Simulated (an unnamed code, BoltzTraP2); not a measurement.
## Strain and the band edges of LiScSe2 (invented, CuAu-ordered zincblende type)

Aim: how do the band edges of LiScSe2 (invented, CuAu-ordered zincblende type) move and split under small strains? The cell was relaxed beforehand at this level; its volume lies 16.9 % under that of the starting entry.

Main program and level: unnamed code; DFT PBE, scalar-relativistic, plane waves, PAW.

## Step 1: Set-up

It takes space group P-4m2 (No. 115, tetragonal). Conventional cell: a = 4.208 Å, b = 4.208 Å, c = 6.027 Å, α = 90.00°, β = 90.00°, γ = 90.00°. Nearest to Li lie 4 Se at 2.59 Å. Nearest to Sc lie 4 Se at 2.58 Å. Nearest to Se lie 2 Sc at 2.58 Å and 2 Li at 2.59 Å. Farther neighbours and most contacts between anions are not listed.

Coordinates:

```cif
data_structure
_symmetry_space_group_name_H-M 'P-4m2'
_symmetry_Int_Tables_number 115
_cell_length_a 4.2082
_cell_length_b 4.2082
_cell_length_c 6.0269
_cell_angle_alpha 90.000
_cell_angle_beta 90.000
_cell_angle_gamma 90.000
_cell_volume 106.73
loop_
_atom_site_label
_atom_site_type_symbol
_atom_site_symmetry_multiplicity
_atom_site_Wyckoff_symbol
_atom_site_fract_x
_atom_site_fract_y
_atom_site_fract_z
_atom_site_occupancy
Li1 Li 1 a 0.00000 0.00000 0.00000 1
Sc1 Sc 1 c 0.50000 0.50000 0.50000 1
Se1 Se 2 g 0.00000 0.50000 0.25189 1
```

## Step 2: Tighter thresholds

The runs that follow take small differences, which need a base closer to rest than an ordinary relaxation gives.

input.yaml

```yaml
crystal:
  lattice:
    - [4.2081819214, 0.0, 0.0]
    - [0.0, 4.2081819214, 0.0]
    - [0.0, 0.0, 6.0269285163]
  atoms:
    - { symbol: Li, position: [0.0, 0.0, 0.0] }
    - { symbol: Sc, position: [0.5, 0.5, 0.5] }
    - { symbol: Se, position: [0.0, 0.5, 0.2518922572] }
    - { symbol: Se, position: [0.5, 0.0, 0.7481077428] }
kpoints:
  mp_grid: { grid: [6, 6, 6] }
hamiltonian:
  xc: pbe
scf:
  occupations: { method: fixed }
output:
  forces: true
  stress: true
  eigenvalues: true
relax:
  adjacent_minimum: "off"
  f_tol: 0.001
  max_steps: 60
  cell: { stress_tol: 0.01 }
```

Started as:

```console
dft run input.yaml --threads 2 --pin off --max-ram 5120MiB --backend cpu --events-out ev --progress --plain --runs-dir out
```

Numbers of over 12 decimals in the logs are rounded to 6 here.

What it wrote:

```text
Engine: dft, aarch64-unknown-linux-gnu
Pseudopotentials: kind: paw
Pseudopotential: Li, paw, valence charge 3, recommended cutoff 420 eV (normal), Li.paw
Pseudopotential: Sc, paw, valence charge 11, recommended cutoff 420 eV (normal), Sc.paw
Pseudopotential: Se, paw, valence charge 16, recommended cutoff 420 eV (normal), Se.paw
Functional definition: PBE
  parameter kappa = 0.804
[...]
F+E_penalty+E_count = -13284.37361267 eV   max|allowed force component| = 5.132e-4 eV/Å   (the final SCF, on the basis selected at the relaxed cell)
  cell:  # Å, volume = 106.8195 Å³
    - [4.209403, 0.0, 0]
    - [0.0, 4.209403, 0.0]
    - [0, 0.0, 6.028506]
  atoms:
    - { symbol: Li, position: [0, 0.0, 0] }
    - { symbol: Sc, position: [0.5, 0.5, 0.5] }
    - { symbol: Se, position: [0, 0.5, 0.251932] }
    - { symbol: Se, position: [0.5, 0.0, 0.748068] }
[key lines of the parts left out:]
SCF converged after 6 iterations
Free energy (F): -13284.373613 eV
Fermi energy:    3.918644 eV
P = ⅓ Tr σ = -0.0006 GPa (-0.006 kbar)
```

Wall time 20 s (2 threads of Arm Neoverse V2, shared host); peak memory 0.41 GiB; 40 s of CPU time.

Little changed from the start: no atom moved by 0.005 Å and no cell edge by 0.1 %.

Numbers from this step:

```
free energy                         : -13284.3736 eV
pressure                            : -5.51e-4 GPa
energy per atom                     : -3321.0934 eV
volume per atom                     : 26.70 Å³
VBM k                               : 0, 0, -0.5
CBM k                               : 0.3333, -0.5, 0
gap on the ground-state mesh        : 2.410 eV
direct gap on the ground-state mesh : 2.836 eV
```

## Step 3: Curvature at the band edges

Central differences along 13 directions give the curvature at each extremum. Two step lengths are used, which the caption names.

input.yaml

```yaml
crystal:
  lattice:
    - [4.2094025583, 0.0, 0.0]
    - [0.0, 4.2094025583, 0.0]
    - [0.0, 0.0, 6.0285056641]
  atoms:
    - { symbol: Li, position: [0.0, 0.0, 0.0] }
    - { symbol: Sc, position: [0.5, 0.5, 0.5] }
    - { symbol: Se, position: [0.0, 0.5, 0.2519319851] }
    - { symbol: Se, position: [0.5, 0.0, 0.7480680149] }
kpoints:
  mp_grid: { grid: [6, 6, 6] }
hamiltonian:
  xc: pbe
scf:
  occupations: { method: gaussian, width: 0.01 }
  n_extra_bands: 10
output:
  eigenvalues: true
  eigenstates:
    kpoints:
      - [0.386041981, -0.5, 0.0]
      - [0.391401558, -0.5, 0.0]
      - [0.386041981, -0.494640422, 0.0]
      - [0.386041981, -0.5, 0.007675732]
      - [0.389831774, -0.496210206, 0.0]
      - [0.389831774, -0.503789794, 0.0]
      - [0.389831774, -0.5, 0.005427562]
      - [0.389831774, -0.5, -0.005427562]
      [... 204 more points cut here ...]
checkpoint:
  read: start.run
  write: ck
  compress: false
  write_wavefunctions: false
  write_every: 100000
```

What it wrote:

```text
Warning: checkpoint.read: basis.xc_grid differs: saved 2, current 1 (points along each axis for each point of the dense box; where the key is left out runs that use forces, runs that use the stress, dielectric runs by a finite field, finite-displacement phonons, runs of phonons.displacement_patterns under a GGA or a meta-GGA, phonons by method: dfpt, dielectric runs by the response, runs on support functions, runs on [...]
[...]
--- Band table (eV; the first three rows and the last of 40) ---
  k-point 0: bands = [... 19 lower, 2.8749, 3.2597, 3.7542, 3.7542, 6.8971, 7.0174, 7.3301, 7.7224, ... 6 higher]
  k-point 1: bands = [... 19 lower, 2.8480, 3.1115, 3.7976, 3.7976, 6.8390, 7.0185, 7.3410, 8.1957, ... 6 higher]
  k-point 2: bands = [... 19 lower, 2.7999, 2.7999, 3.8795, 3.8795, 6.7706, 7.0209, 7.6154, 8.5542, ... 6 higher]
  k-point 39: bands = [... 19 lower, 2.4262, 2.9215, 3.0792, 3.0792, 6.4691, 6.4691, 7.2067, 7.2091, ... 6 higher]
[key lines of the parts left out:]
SCF converged after 2 iterations
Free energy (F): -13284.373622 eV
Fermi energy:    5.123592 eV
```

Wall time 26 s (2 threads); peak memory 0.59 GiB; 51 s of CPU time.

This step gave:

```yaml
gap: 2.383 eV
least_direct_gap_at_the_extrema: 2.836 eV
```

Principal masses from central differences at 0.008 and 0.03 1/Å; none where several bands meet, where no mass tensor could be fitted or where the gap at the point is too small for a parabola. Band extrema:

```tsv
band	point	k1	k2	k3	valleys in the zone	degeneracy	E - E_VBM (eV)	direct gap there (eV)	m1 (m_e)	m2 (m_e)	m3 (m_e)	DOS mass of one valley (m_e)	conductivity mass (m_e)	non-parabolicity (1/eV)
conduction	(0.39,-0.5,0)	0.386	-0.5	0	4	1	2.383	2.948	0.991	1.75	2.51	1.63	1.52	-
conduction	Z	0	0	-0.5	1	1	2.836	2.836	7.02	7.02	9.01	7.63	7.58	-
valence	Z	0	0	-0.5	1	2	0	2.836	-	-	-	-	-	-
valence	M	-0.5	-0.5	0	1	1	-0.5616	2.985	1.09	14.4	14.4	6.08	2.83	-
```

The refined gap is 2.383 eV, 27 meV under the value on the ground-state mesh, which misses an extremum.

## Step 4: Strained cell: uniform, +0.5 %

Uniform scaling of the cell gives the volume potentials and the stiffness against it.

The cell differs from the one that the last finished run ended in (a 4.209 → 4.230 Å, b 4.209 → 4.230 Å, c 6.029 → 6.059 Å).

input.yaml

```yaml
crystal:
  lattice:
    - [4.2304495711, 0.0, 0.0]
    - [0.0, 4.2304495711, 0.0]
    - [0.0, 0.0, 6.0586481924]
  atoms:
    - { symbol: Li, position: [0.0, 0.0, 0.0] }
    - { symbol: Sc, position: [0.5, 0.5, 0.5] }
    - { symbol: Se, position: [0.0, 0.5, 0.2519319851] }
    - { symbol: Se, position: [0.5, 0.0, 0.7480680149] }
kpoints:
  mp_grid: { grid: [6, 6, 4] }
hamiltonian:
  xc: pbe
scf:
  occupations: { method: gaussian, width: 0.01 }
  n_extra_bands: 8
output:
  forces: true
  stress: true
  eigenvalues: true
  eigenstates:
    kpoints:
      - [-0.386041981, 0.5, 0.0]
      - [0.5, -0.386041981, 0.0]
      - [0.0, 0.0, 0.5]
      - [0.0, 0.0, 0.5]
  write_potential: true
  volumetric_format: npy
relax:
  adjacent_minimum: "off"
  f_tol: 0.002
  max_steps: 30
```

What it wrote:

```text
[...]
k-point 29: bands = [... 19 lower, 2.3141, 2.8239, 2.9656, 2.9656, 6.3268, 6.3268, 7.0339, 7.0507, ... 4 higher]
--- Relaxed structure (4 steps of the walk, 4 accepted, 0 SCFs on fresh bases) ---
  F+E_penalty+E_count = -13284.37120928 eV   max|allowed force component| = 4.342e-4 eV/Å
  atoms:
    - { symbol: Li, position: [0, 0.0, 0.0] }
    - { symbol: Sc, position: [0.5, 0.5, 0.5] }
    - { symbol: Se, position: [0, 0.5, 0.253780] }
    - { symbol: Se, position: [0.5, 0.0, 0.746220] }
[key lines of the parts left out:]
SCF converged after 4 iterations
Free energy (F): -13284.371209 eV
Fermi energy:    4.989436 eV
P = ⅓ Tr σ = -0.4696 GPa (-4.696 kbar)
```

Elapsed: 16 s, on 2 threads; peak memory 0.4 GiB.

Step by step:

```tsv
step	energy less that of the first step (eV)	largest force component (eV/Å)
1	0.0000	0.0779
2	-0.0004	0.0552
3	-0.0009	0.0003
4	-0.0009	0.0004
```

Forces are held to the 8 operations that the run works with; a distortion that breaks them can't arise in this run.

The atoms that moved most (Å):

```tsv
atom	dx	dy	dz	length
Se4	0.000	0.000	-0.011	0.011
Se3	0.000	0.000	0.011	0.011
```

Final coordinates:

```xyz
4
Lattice="4.2304 0.0000 0.0000 0.0000 4.2304 0.0000 0.0000 0.0000 6.0586" Properties=species:S:1:pos:R:3 pbc="T T T"
Li    0.0000    0.0000    0.0000
Sc    2.1152    2.1152    3.0293
Se    0.0000    2.1152    1.5376
Se    2.1152    0.0000    4.5211
```

From the run's Fermi level; bands 1 to 23 are filled. Levels at the listed points:

```tsv
k1	k2	k3	band 21 (eV)	band 22 (eV)	band 23 (eV)	band 24 (eV)	band 25 (eV)	band 26 (eV)
-0.386	0.5	0	-1.974	-1.919	-1.751	1.176	1.326	2.103
0.5	-0.386	0	-1.974	-1.919	-1.751	1.176	1.326	2.103
0	0	0.5	-2.338	-1.207	-1.207	1.624	1.873	2.698
0	0	0.5	-2.338	-1.207	-1.207	1.624	1.873	2.698
```

The pressure is -0.47 GPa.

## Step 5: Strained cell: uniform, -0.5 %

The same strain reversed: the difference of the two runs gives the linear term.

The cell differs from the one that the last finished run ended in (a 4.230 → 4.188 Å, b 4.230 → 4.188 Å, c 6.059 → 5.998 Å).

input.yaml: that of step 4 with these lines changed.

```diff
@@ -2,5 +2,5 @@
   lattice:
-    - [4.2304495711, 0.0, 0.0]
-    - [0.0, 4.2304495711, 0.0]
-    - [0.0, 0.0, 6.0586481924]
+    - [4.1883555455, 0.0, 0.0]
+    - [0.0, 4.1883555455, 0.0]
+    - [0.0, 0.0, 5.9983631358]
   atoms:
```

What it wrote:

```text
[...]
Crystal: 4 atoms, lattice volume = 105.225 Å³
Basis set: ecut = 420 eV, 2029 PW (Γ), exchange–correlation on 60×60×90 points (8 copies of the dense FFT grid, shifted against one another)
Bands: 31, of which v1, the nominal top of the filled ones, is band 23 counted from 1 (22 counted from 0)
Symmetry: 8 space group operations
[...]
k-point 29: bands = [... 19 lower, 2.5402, 3.0217, 3.1953, 3.1953, 6.6143, 6.6143, 7.3663, 7.3881, ... 4 higher]
--- Relaxed structure (4 steps of the walk, 4 accepted, 0 SCFs on fresh bases) ---
  F+E_penalty+E_count = -13284.37115856 eV   max|allowed force component| = 5.309e-4 eV/Å
  atoms:
    - { symbol: Li, position: [0, 0.0, 0.0] }
    - { symbol: Sc, position: [0.5, 0.5, 0.5] }
    - { symbol: Se, position: [0, 0.5, 0.250100] }
    - { symbol: Se, position: [0.5, 0.0, 0.749900] }
[key lines of the parts left out:]
SCF converged after 3 iterations
Free energy (F): -13284.371159 eV
Fermi energy:    5.260886 eV
P = ⅓ Tr σ = 0.5014 GPa (5.014 kbar)
```

Run time: 16 s. Hardware: 2 threads; peak memory 0.4 GiB; 31 s of CPU time.

The steps of the relaxation:

```tsv
step	energy less that of the first step (eV)	largest force component (eV/Å)
1	0.0000	0.0825
2	-0.0006	0.0498
3	-0.0009	0.0006
4	-0.0009	0.0005
```

Forces are held to the 8 operations that the run works with; a distortion that breaks them can't arise in this run.

The atoms that moved most (Å):

```tsv
atom	dx	dy	dz	length
Se3	0.000	0.000	-0.011	0.011
Se4	0.000	0.000	0.011	0.011
```

Final coordinates:

```
Li Sc Se
1.0
     4.18836    0.00000    0.00000
     0.00000    4.18836    0.00000
     0.00000    0.00000    5.99836
Li Sc Se
1 1 2
Cartesian
  0.0000 0.0000 0.0000
  2.0942 2.0942 2.9992
  0.0000 2.0942 1.5002
  2.0942 0.0000 4.4982
```

From the run's Fermi level; bands 1 to 23 are filled. Levels at the listed points:

```tsv
k1	k2	k3	band 21 (eV)	band 22 (eV)	band 23 (eV)	band 24 (eV)	band 25 (eV)	band 26 (eV)
-0.386	0.5	0	-2.004	-1.968	-1.788	1.179	1.347	2.156
0.5	-0.386	0	-2.004	-1.968	-1.788	1.179	1.347	2.156
0	0	0.5	-2.354	-1.202	-1.202	1.639	1.924	2.705
0	0	0.5	-2.354	-1.202	-1.202	1.639	1.924	2.705
```

The pressure is 0.50 GPa.

## Step 6: Strained cell: along x, +0.5 %

A stretch along x gives the potentials and stresses for that axis.

The cell differs from the one that the last finished run ended in (a 4.188 → 4.230 Å, b 4.188 → 4.209 Å, c 5.998 → 6.029 Å).

input.yaml: that of step 5 with these lines changed.

```diff
@@ -2,5 +2,5 @@
   lattice:
-    - [4.1883555455, 0.0, 0.0]
-    - [0.0, 4.1883555455, 0.0]
-    - [0.0, 0.0, 5.9983631358]
+    - [4.2304495711, 0.0, 0.0]
+    - [0.0, 4.2094025583, 0.0]
+    - [0.0, 0.0, 6.0285056641]
   atoms:
```

What it wrote:

```text
[...]
Crystal: 4 atoms, lattice volume = 107.354 Å³
Basis set: ecut = 420 eV, 2093 PW (Γ), exchange–correlation on 60×60×90 points (8 copies of the dense FFT grid, shifted against one another)
Bands: 31, of which v1, the nominal top of the filled ones, is band 23 counted from 1 (22 counted from 0)
Symmetry: 4 space group operations
[...]
k-point 47: bands = [... 19 lower, 2.3865, 2.8894, 3.0362, 3.0471, 6.4189, 6.4251, 7.1369, 7.1576, ... 4 higher]
--- Relaxed structure (4 steps of the walk, 4 accepted, 0 SCFs on fresh bases) ---
  F+E_penalty+E_count = -13284.37317066 eV   max|allowed force component| = 1.702e-4 eV/Å
  atoms:
    - { symbol: Li, position: [0.0, 0.0, -0.000441639] }
    - { symbol: Sc, position: [0.5, 0.5, 0.499473] }
    - { symbol: Se, position: [0.0, 0.5, 0.252981] }
    - { symbol: Se, position: [0.5, 0.0, 0.747988] }
[key lines of the parts left out:]
SCF converged after 4 iterations
Free energy (F): -13284.373171 eV
Fermi energy:    5.082182 eV
P = ⅓ Tr σ = -0.1676 GPa (-1.676 kbar)
```

Elapsed: 25 s, on 2 threads; peak memory 0.44 GiB.

The steps of the relaxation:

```tsv
step	energy less that of the first step (eV)	largest force component (eV/Å)
1	0.0000	0.0562
2	-0.0002	0.0350
3	-0.0003	0.0023
4	-0.0003	0.0002
```

The run keeps the 4 symmetry operations that it works with, so distortions that break them were not tested.

The relaxed structure:

```
Li Sc Se
1.0
     4.23045    0.00000    0.00000
     0.00000    4.20940    0.00000
     0.00000    0.00000    6.02851
Li Sc Se
1 1 2
Direct
  0.00000 0.00000 0.99956
  0.50000 0.50000 0.49947
  0.00000 0.50000 0.25298
  0.50000 0.00000 0.74799
```

From the run's Fermi level; bands 1 to 23 are filled. Levels at the listed points:

```tsv
k1	k2	k3	band 21 (eV)	band 22 (eV)	band 23 (eV)	band 24 (eV)	band 25 (eV)	band 26 (eV)
-0.386	0.5	0	-1.977	-1.942	-1.762	1.175	1.328	2.125
0.5	-0.386	0	-1.992	-1.928	-1.763	1.169	1.327	2.115
0	0	0.5	-2.338	-1.231	-1.196	1.625	1.883	2.708
0	0	0.5	-2.338	-1.231	-1.196	1.625	1.883	2.708
```

From the first step to the last the energy fell by 0.000 eV, and the largest move was 0.006 Å (Se3).

## Step 7: Strained cell: along x, -0.5 %

The same strain reversed: the difference of the two runs gives the linear term.

The cell differs from the one that the last finished run ended in (a 4.230 → 4.188 Å).

input.yaml: that of step 6 with these lines changed.

```diff
@@ -2,3 +2,3 @@
   lattice:
-    - [4.2304495711, 0.0, 0.0]
+    - [4.1883555455, 0.0, 0.0]
     - [0.0, 4.2094025583, 0.0]
```

What it wrote:

```text
[...]
Crystal: 4 atoms, lattice volume = 106.285 Å³
Basis set: ecut = 420 eV, 2047 PW (Γ), exchange–correlation on 60×60×90 points (8 copies of the dense FFT grid, shifted against one another)
Bands: 31, of which v1, the nominal top of the filled ones, is band 23 counted from 1 (22 counted from 0)
Symmetry: 4 space group operations
[...]
k-point 47: bands = [... 19 lower, 2.4664, 2.9541, 3.1117, 3.1226, 6.5135, 6.5198, 7.2576, 7.2812, ... 4 higher]
--- Relaxed structure (4 steps of the walk, 4 accepted, 0 SCFs on fresh bases) ---
  F+E_penalty+E_count = -13284.37317595 eV   max|allowed force component| = 1.956e-4 eV/Å
  atoms:
    - { symbol: Li, position: [0, 0, 0.000461373] }
    - { symbol: Sc, position: [0.500000, 0.5, 0.500521] }
    - { symbol: Se, position: [0, 0.5, 0.250862] }
    - { symbol: Se, position: [0.500000, 0, 0.748156] }
[key lines of the parts left out:]
SCF converged after 4 iterations
Free energy (F): -13284.373176 eV
Fermi energy:    5.177934 eV
P = ⅓ Tr σ = 0.1676 GPa (1.676 kbar)
```

The job ended after 26 s (2 threads; peak memory 0.44 GiB; 51 s of CPU time).

Relaxation path:

```tsv
step	energy less that of the first step (eV)	largest force component (eV/Å)
1	0.0000	0.0587
2	-0.0002	0.0327
3	-0.0003	0.0023
4	-0.0003	0.0002
```

Forces are held to the 4 operations that the run works with; a distortion that breaks them can't arise in this run.

The relaxed structure:

```xyz
4
Lattice="4.1884 0.0000 0.0000 0.0000 4.2094 0.0000 0.0000 0.0000 6.0285" Properties=species:S:1:pos:R:3 pbc="T T T"
Li    0.0000    0.0000    0.0028
Sc    2.0942    2.1047    3.0174
Se    0.0000    2.1047    1.5123
Se    2.0942    0.0000    4.5103
```

From the run's Fermi level; bands 1 to 23 are filled. Levels at the listed points:

```tsv
k1	k2	k3	band 21 (eV)	band 22 (eV)	band 23 (eV)	band 24 (eV)	band 25 (eV)	band 26 (eV)
-0.386	0.5	0	-2.014	-1.956	-1.79	1.168	1.333	2.14
0.5	-0.386	0	-1.998	-1.97	-1.79	1.174	1.334	2.139
0	0	0.5	-2.34	-1.226	-1.191	1.625	1.901	2.683
0	0	0.5	-2.34	-1.226	-1.191	1.625	1.901	2.683
```

## Step 8: Strained cell: along z, +0.5 %

A stretch along z gives the potentials and stresses for that axis.

The cell differs from the one that the last finished run ended in (a 4.188 → 4.209 Å, c 6.029 → 6.059 Å).

input.yaml: that of step 7 with these lines changed.

```diff
@@ -2,5 +2,5 @@
   lattice:
-    - [4.1883555455, 0.0, 0.0]
+    - [4.2094025583, 0.0, 0.0]
     - [0.0, 4.2094025583, 0.0]
-    - [0.0, 0.0, 6.0285056641]
+    - [0.0, 0.0, 6.0586481924]
   atoms:
```

What it wrote:

```text
[...]
Crystal: 4 atoms, lattice volume = 107.354 Å³
Basis set: ecut = 420 eV, 2105 PW (Γ), exchange–correlation on 60×60×90 points (8 copies of the dense FFT grid, shifted against one another)
Bands: 31, of which v1, the nominal top of the filled ones, is band 23 counted from 1 (22 counted from 0)
Symmetry: 8 space group operations
[...]
k-point 29: bands = [... 19 lower, 2.3932, 2.8874, 3.0400, 3.0400, 6.4203, 6.4203, 7.1619, 7.1636, ... 4 higher]
--- Relaxed structure (4 steps of the walk, 4 accepted, 0 SCFs on fresh bases) ---
  F+E_penalty+E_count = -13284.37330758 eV   max|allowed force component| = 1.437e-5 eV/Å
  atoms:
    - { symbol: Li, position: [0, 0.0, 0.0] }
    - { symbol: Sc, position: [0.5, 0.5, 0.5] }
    - { symbol: Se, position: [0, 0.5, 0.252619] }
    - { symbol: Se, position: [0.5, 0.0, 0.747381] }
[key lines of the parts left out:]
SCF converged after 2 iterations
Free energy (F): -13284.373308 eV
Fermi energy:    5.083669 eV
P = ⅓ Tr σ = -0.1495 GPa (-1.495 kbar)
```

The job ended after 15 s (2 threads; peak memory 0.4 GiB; 29 s of CPU time).

(Continued in part 2 of 2.)

[Launcher and loader lines and one remark on files are left out of these logs.]

[Logs are printed without paths, hosts, clocks, repeated set-up lines and the standing remarks that a program may print on its own settings, such as how far it seeks lower states.]

[Hosts, paths, dates, database ids (printed as entryN), source tags and the programs' standing remarks are cut or masked in the printed files.]
